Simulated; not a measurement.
## Graphene zigzag nanoribbon, H-capped, B on C sites (78 atoms): a reference run and its variants

The cell holds 78 atoms: 64 C, 8 B and 6 H. Its edges and angles: a = 7.380 Å, b = 36.325 Å, c = 10.000 Å, α = 90.0°, β = 90.0°, γ = 90.0°. It derives from C (graphene) and B. Graphene (a = 2.46 Å), rectangular cell with x along the zigzag direction; strip nominally 27 Å wide, 3 periods, edges capped with H, 10 Å of vacuum, 8 of 72 C replaced by B at random; not relaxed, displaced by a Gaussian of 0.02 Å. Regions: sheet, 72 atoms (64 C and 8 B); hydrogen, 6 atoms (6 H). Vacuum lies along b and c. The structure repeats along a.

Geometry: as built.

Reference run: Kohn-Sham DFT, PBE+D3(BJ), PAW (set soft_2), plane waves, cutoff 420 eV, k-mesh 2×1×1, gaussian smearing of 0.05 eV.

```
r.m.s. force component : 1.731 eV/Å
SCF cycles             : 19
time                   : 71 s on 4 threads of Arm Neoverse V2, shared host
```

Variants, in no order:
A. basis.ecutwfc = "450 eV"
B. k-mesh 3×1×1
C. dispersion D4
D. support functions low

Q: Order the variants from the smallest to the largest r.m.s. change of the forces.

A, D, C, B.

```
                    variant  Δ force, r.m.s. (meV/Å)  share of r.m.s. force (%)
A. basis.ecutwfc = "450 eV"                     1.19                     0.0685
   D. support functions low                     2.08                       0.12
           C. dispersion D4                     9.31                      0.538
            B. k-mesh 3×1×1                      155                       8.98
```

The main run has no spin polarisation, so any moments at edges, vacancies or dangling bonds can't form in it.

[Logs are printed without paths, hosts, clocks, repeated set-up lines and the standing remarks that a program may print on its own settings, such as how far it seeks lower states.]

[Hosts, paths, dates, database ids (printed as entryN), source tags and the programs' standing remarks are cut or masked in the printed files.]
